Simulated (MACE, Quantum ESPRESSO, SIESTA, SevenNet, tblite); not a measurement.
# Bulk modulus two ways: fluorite-type ZrO2, displaced supercell (96 atoms), SIESTA DZP, PBE

The cell holds 96 atoms (32 Zr and 64 O). Recipe: fluorite-type ZrO2 (a = 5.07 Å), 2 x 2 x 2 conventional cells; every coordinate displaced by a Gaussian of 0.09 Å.

Calculated with SIESTA 5.4.2: PBE; DZP orbitals, shift 0.01 Ry, mesh 500 Ry; k-points Γ. The cell is scaled evenly by ±3 % in volume, with fractional positions held.

| volume (Å³/atom) | energy less the middle row's (meV/atom) | pressure (GPa) |
| --- | --- | --- |
| 10.535 | 47.208 | 28.368 |
| 10.860 | 0.000 | 18.336 |
| 11.186 | -28.303 | 9.724 |

**Question.** Find the bulk modulus at the middle volume from the pressures and from the energies, and check the printed pressure against the slope of the energy (1 meV/Å³ = 0.16022 GPa).

Worked:

The step is h = 0.3258 Å³. From pressures: B = −V dP/dV = 10.860 × (28.368 − (9.724)) / (2 × 0.3258) = 311 GPa.

From energies: B = V d²E/dV² = 10.860 × (47.208 + (-28.303)) / 0.3258² = 1934 meV/Å³ = 310 GPa.

Slope: P = −dE/dV = −(-28.303 − (47.208)) / (2 × 0.3258) = 116 meV/Å³ = 18.57 GPa, against 18.34 GPa printed.

The two moduli agree within 0 %.

A central difference over ±3 % overstates P by about B(1 + B′)(0.03)²/6, some 0.23 GPa for B′ = 4.

Limits: three points, a static cell at zero temperature, the cell shape held; the modulus is that at 18.3 GPa, not at zero pressure.

What the underlying runs cost (SIESTA, single point, PBE, ZrO2, 96 atoms, k-mesh 1×1×1, basis DZP): 3 runs, 2.4 to 2.6 min each, on 4 MPI ranks of Arm Neoverse V1, shared host.

[Hosts, paths, dates, database ids (printed as entryN), source tags and the programs' standing remarks are cut or masked in the printed files.]

[This study's Quantum ESPRESSO runs used version 7.5.]
